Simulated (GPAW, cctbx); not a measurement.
# By hand: from a DFT structure factor to an extinction distance in Al2FeIr6

Al2FeIr6, P-62m (no. 189), a = 7.2413 Å, b = 7.2413 Å, c = 2.7801 Å, α = 90.00°, β = 90.00°, γ = 120.00°.

```csv
atom,mult.,x,y,z
Ir1,3,0,0.6379,0
Ir2,3,0,0.2917,1/2
Fe1,1,0,0,0
Al1,2,2/3,1/3,1/2
```

The cell comes from substitution in a known structure type and wasn't matched to any measured phase.

A DFT run (GPAW, PBE, 450 eV, 8×4×4 k-points (along the axes of the calculation cell), Fermi–Dirac width 0.1 eV, spin-polarised) gives the static X-ray structure factor of 100 as 26.665 e for the conventional cell; superposed free atoms give 26.597 e. **Problem.** Find the Fourier component V of the crystal potential and the two-beam extinction distance at 300 kV in both cases.

## 1. Geometry

The cell volume is Ω = 126.25 Å³ and d(100) = 6.2711 Å, so g = 1/d = 0.1595 Å⁻¹.

## 2. The nuclei

Electrons feel nuclei as well as electrons, so the nuclear charges are summed with the same phases.

Phase sums Σ exp(2πi h·x), turned so that the total is real and positive: Ir +0.188, Fe +1.000, Al -1.000. Then F_Z = 77 × (+0.188) + 26 × (+1.000) + 13 × (-1.000) = 27.44 e. The electron term has the same sign for this reflection.

## 3. Mott–Bethe

Poisson's equation, term by term, gives V = (e/4πε₀)(F_Z − F)/(πΩg²), with e/4πε₀ = 14.3996 V Å.

The prefactor is 14.3996 × 6.2711²/(π × 126.25) = 1.42776 V per electron. Free atoms: (27.44 − 26.597) × 1.42776 = 1.201 V. Crystal: (27.44 − 26.665) × 1.42776 = 1.104 V. F changes by +0.26 % and V by -8.1 %: the same 0.07 e is measured against F_Z − F = 0.8 e in place of F = 26.6 e.

## 4. Extinction distance

In the two-beam case ξ = 1/(λU) with U = 2γm₀eV/h², that is ξ = 150.41 V Å²/(γλV).

At 300 kV, λ = 0.01969 Å and γ = 1.5871. Free atoms: ξ = 4009 Å. Crystal: ξ = 4361 Å. The thickness fringes go as sin²(πt/ξ), so the two patterns slip by a quarter of a period when t|1/ξ₁ − 1/ξ₀| = 1/4, at t ≈ 1240 nm, thicker than usual samples. Thermal motion, absorption and many-beam coupling, left out here, change a real pattern.

## 5. Answer

V(100) is 1.10 V against 1.20 V, and ξ is 4361 against 4009 Å. Limits: static atoms, two beams; a ferromagnetic start is the only order tried, and the real ground state may be antiferromagnetic or insulating.

Wall times of the underlying runs (Al2FeIr6), on shared hosts:

| program | run | level | atoms | k-mesh | cutoff | hardware | wall time |
| --- | --- | --- | --- | --- | --- | --- | --- |
| GPAW | relaxation | PBE, spin-polarised | 9 | 6×3×3 | 570 eV | 4 MPI ranks of Arm Neoverse V1 | 18 min |
| GPAW | SCF and density | PBE, spin-polarised | 9 | 8×4×4 | 450 eV | 4 MPI ranks of Arm Neoverse V1 | 77 s |
| cctbx | structure factors | – | – | – | – | 1 thread of Arm Neoverse V1 | 0.39 s |

Each time is that of one step. Some steps read the files of earlier runs, which need not all be listed here.

[Outputs are excerpts: Python notices, other lines and further rows are left out; steps that failed or that the build refused (PBEsol, TPSS) are not shown.]

[Logs are printed without paths, hosts, clocks, repeated set-up lines and the standing remarks that a program may print on its own settings, such as how far it seeks lower states.]
